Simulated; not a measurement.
# Calculated records

```cif
data_crtese
_symmetry_space_group_name_H-M 'P 1'
_symmetry_Int_Tables_number 1
_cell_length_a 3.5298
_cell_length_b 3.5298
_cell_length_c 27.5665
_cell_angle_alpha 90.000
_cell_angle_beta 90.000
_cell_angle_gamma 120.000
_cell_volume 297.45
loop_
_atom_site_label
_atom_site_type_symbol
_atom_site_fract_x
_atom_site_fract_y
_atom_site_fract_z
_atom_site_occupancy
Te1 Te 0.66667 0.33333 0.32648 1
Cr2 Cr 0.00000 0.00000 0.39514 1
Se3 Se 0.33333 0.66667 0.44506 1
Te4 Te 0.66667 0.33333 0.55441 1
Cr5 Cr 0.00000 0.00000 0.62286 1
Se6 Se 0.33333 0.66667 0.67352 1
_calc_subject '1T-CrSeTe bilayer (AA) in a perpendicular field'
_calc_method 'plane-wave DFT, PBE+U-D3(BJ), built-in PAW (and 1 further level or step)'
_calc_program 'unnamed code'
_calc_settings_of_one_run 'cutoff 420 eV, 18×18×1 k-mesh, smearing width 0.05 eV, collinear spin, 2 layers, stack 1T-CrSeTe bilayer (AA), Hubbard terms Cr d U_eff 2 eV, starting moments -0.16 2.89 -0.22 -0.19 2.89 -0.23 μB'
_calc_cost '8 runs, 14 min in all on 4 threads of Intel Xeon Platinum 8559C (Emerald Rapids), shared host (the runs of this entry)'
_calc_notes 'The run is spin-polarised, with a total moment of 5.28 μB a cell (absolute 7.73). The program’s warnings: filled band counts differ across k points, stability check not made and xc potential rough in thin density. There is no gap over 0.03 eV, with or without the field. Spin-orbit coupling is left out, which matters for the bands of elements this heavy.'
_calc_gap_without_field 'none'
_calc_work_function_upper_face '5.66 eV'
_calc_step_between_the_vacuum_levels '0.634 eV'
_calc_equivalent_conductor_thickness_atoms_held '12.0 Å'
```

[Logs are printed without paths, hosts, clocks, repeated set-up lines and the standing remarks that a program may print on its own settings, such as how far it seeks lower states.]

[Hosts, paths, dates, database ids (printed as entryN), source tags and the programs' standing remarks are cut or masked in the printed files.]

[Maps of the electrostatic potential energy from the program leave out the sawtooth potential of an applied field or a dipole correction, so their vacuum need not be flat; planar profiles and work functions include it.]
